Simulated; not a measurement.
```
Al(111) / 5.0 Å / 5 layers Pd(111) / 4.5 Å / Al(111) under bias
1.0
     2.86235    0.00000    0.00000
    -1.43117    2.47887    0.00000
     0.00000    0.00000   78.53674
Al Pd
22 5
Direct
  0.00000 0.00000 0.08913
  0.33333 0.66667 0.11889
  0.66667 0.33333 0.14865
  0.00000 0.00000 0.17840
  0.33333 0.66667 0.20816
  0.66667 0.33333 0.23792
  0.00000 0.00000 0.26768
  0.33333 0.66667 0.29744
  0.66667 0.33333 0.32719
  0.00000 0.00000 0.35695
  0.33333 0.66667 0.38671
  0.00000 0.00000 0.61329
  0.33333 0.66667 0.64305
  0.66667 0.33333 0.67281
  0.00000 0.00000 0.70256
  0.33333 0.66667 0.73232
  0.66667 0.33333 0.76208
  0.00000 0.00000 0.79184
  0.33333 0.66667 0.82160
  0.66667 0.33333 0.85135
  0.00000 0.00000 0.88111
  0.33333 0.66667 0.91087
  0.66667 0.33333 0.45037
  0.00000 0.00000 0.47678
  0.33333 0.66667 0.50318
  0.66667 0.33333 0.52959
  0.00000 0.00000 0.55599
# method: plane-wave DFT, PBE, PAW files; density and current solved under bias between two reservoirs (Landauer), atoms on ideal sites; PAW set soft_1
# program: unnamed code
# settings of one run: cutoff 420 eV, 8×8×1 k-mesh, Fermi-Dirac occupations, smearing width 0.1 eV, lead face Al(111), film Pd(111), film layers 5, gap left 5 Å, gap right 4.5 Å, PAW set soft 1
# cost: 2 runs, 8.4 min in all on 4 threads of Arm Neoverse V1, shared host (the runs of this entry)
# notes: The program’s warnings: xc potential rough in thin density. On every other k-point the current with the probe differs by up to 3.1 % (at 0.5 V), a sign, though no proof, that the mesh serves.
# conductance at 0 V, with the probe: 4.5e13 S/m²
# current density at 0.5 V, with the probe: 2.47e13 A/m²
# voltage drop at 0.5 V, with the probe: 0.486 V
```

[Logs are printed without paths, hosts, clocks, repeated set-up lines and the standing remarks that a program may print on its own settings, such as how far it seeks lower states.]

[Hosts, paths, dates, database ids (printed as entryN), source tags and the programs' standing remarks are cut or masked in the printed files.]
